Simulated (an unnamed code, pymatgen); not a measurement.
**From a powder pattern to the unit cell**

Radiation: Cu Kα (mean) X-rays, λ = 1.54184 Å. One phase. Its formula is ZnBi2.

The pattern is calculated, not measured: kinematic powder X-ray diffraction, neutral independent atoms without anomalous dispersion, Lorentz-polarisation factor of an unpolarised beam without monochromator (pymatgen; no thermal factor). Listed are lines of intensity 1 or more between 0° and 50°.

| 2θ (°) | d (Å) | I |
| --- | --- | --- |
| 14.387 | 6.1565 | 7.9 |
| 20.400 | 4.3533 | 3.5 |
| 20.884 | 4.2536 | 38.0 |
| 29.007 | 3.0782 | 38.3 |
| 29.357 | 3.0424 | 100.0 |
| 32.521 | 2.7533 | 2.1 |
| 36.015 | 2.4937 | 7.6 |
| 39.774 | 2.2663 | 1.6 |
| 41.486 | 2.1766 | 28.8 |
| 41.743 | 2.1639 | 33.7 |
| 42.505 | 2.1268 | 44.3 |
| 44.130 | 2.0522 | 4.3 |
| 46.655 | 1.9469 | 2.1 |
| 46.888 | 1.9377 | 16.0 |
| 49.974 | 1.8250 | 7.2 |

Find the lattice, the cell and the symmetry.

The lines index on tetragonal axes, where 1/d² = (h² + k²)/a² + l²/c². Least squares over the listed lines gives 1/a² = 0.013192 and 1/c² = 0.042078 Å⁻².

```
2θ (°)  1/d² obs  hkl  1/d² calc
14.387   0.02638  110    0.02638
20.400   0.05276  200    0.05277
20.884   0.05527  101    0.05527
29.007   0.10553  220    0.10553
29.357   0.10804  211    0.10804
32.521   0.13192  310    0.13192
36.015   0.16080  301    0.16080
39.774   0.19470  112    0.19470
41.486   0.21107  400    0.21107
41.743   0.21357  321    0.21357
42.505   0.22108  202    0.22108
44.130   0.23745  330    0.23745
46.655   0.26384  420    0.26383
46.888   0.26633  411    0.26634
49.974   0.30023  312    0.30023
```

Cell: a = 8.7066 Å, c = 4.8750 Å; volume 369.5 Å³.

All indices obey h+k+l=2n, so the lattice is body-centred (I). Further conditions: 00l: l=4n (conditions on zones mark glide planes, those on rows screw axes). Absences alone leave I4_1 and I4_122; intensities must choose among them.

In the model, 4 formula units of ZnBi2 fill the cell, 30.8 Å³ a site, density 8.69 g/cm³.

Structure used (ZnBi₂, I4_122 (no. 98)):

```
site  atom    x       y    z
  8f    Bi  3/4  0.5250  7/8
  4a    Zn    0       0    0
```

The structure is made up (other elements in a known structure type) and was relaxed with DFT (r2SCAN) in that symmetry; it need not be stable.

Wall times of the underlying runs (ZnBi2), all on 4 threads of AMD EPYC 7B13 (Zen 3), shared host:

| program | run | level | atoms | k-mesh | cutoff | wall time |
| --- | --- | --- | --- | --- | --- | --- |
| pymatgen | X-ray powder pattern | – | – | – | – | 1.4 s |
| unnamed code | cell relaxation | r2SCAN | 6 | 6×6×6 | 500 eV | 69 s |

[Logs are printed without paths, hosts, clocks, repeated set-up lines and the standing remarks that a program may print on its own settings, such as how far it seeks lower states.]

[A formula made up here can match a known compound.]
